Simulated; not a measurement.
# A thicker film of SrTe (001) from two thinner ones

In a field along its normal an insulating film takes a dipole p. Written as a length, p/(ε₀AE), it should grow by 1 − 1/ε for each ångström added.

**Method.** Plane waves with PAW datasets (the program's set soft_2), PBEsol; rocksalt films relaxed at a bulk in-plane lattice constant near the measured one, then held in weak fields of both signs with a dipole correction (A is the cell's area, E the outer field).

| run | distance between the outer atoms (Å) | p/(ε₀AE) (Å) |
| --- | --- | --- |
| 3 units | 6.681 | 8.833 |
| 5 units | 13.291 | 14.351 |
| 8 units | 23.185 | ? |

Q: Estimate the withheld value from the rows shown.

Two rows fix a line: slope = (14.351 − 8.833) / (13.291 − 6.681) = 0.8348, intercept 3.2557. That slope means ε = 1/(1 − 0.8348) = 6.05. At 23.185 it gives 0.8348 × 23.185 + 3.2557 = 22.611 Å, beyond the rows fitted. Rounding of the rows alone allows about ±0.004 Å there; two rows can't show whether the line holds.

The run itself gives 22.640 Å: a miss of +0.029 Å, or 0.1 % of the value. The length is met to within 1 %, though ε is more sensitive than the length: the two thickest films give ε = 6.16.

**Limits.** This is the electronic response alone. A unit is one step of the cut along the normal (a plane, a pair of planes or a cell), and the layers relax along it, away from their bulk spacing where the functional's lattice constant differs from the one held.

Wall times in the study that this comes from, which may hold more runs than are used here (PBEsol, SrTe, k-mesh 6×6×1, cutoff 420 eV), all on 4 threads of Arm Neoverse V1, shared host:

| run | atoms | runs | wall time |
| --- | --- | --- | --- |
| relaxation of atoms | 6 | 3 | 22 to 31 s each |
| SCF | 6 | 2 | 10 s each |
| relaxation of atoms | 10 | 3 | 46 to 91 s each |
| SCF | 10 | 2 | 26 s each |
| relaxation of atoms and DOS | 16 | 1 | 4 min |
| SCF | 16 | 2 | 69 s each |
| relaxation of atoms | 16 | 2 | 2 min each |
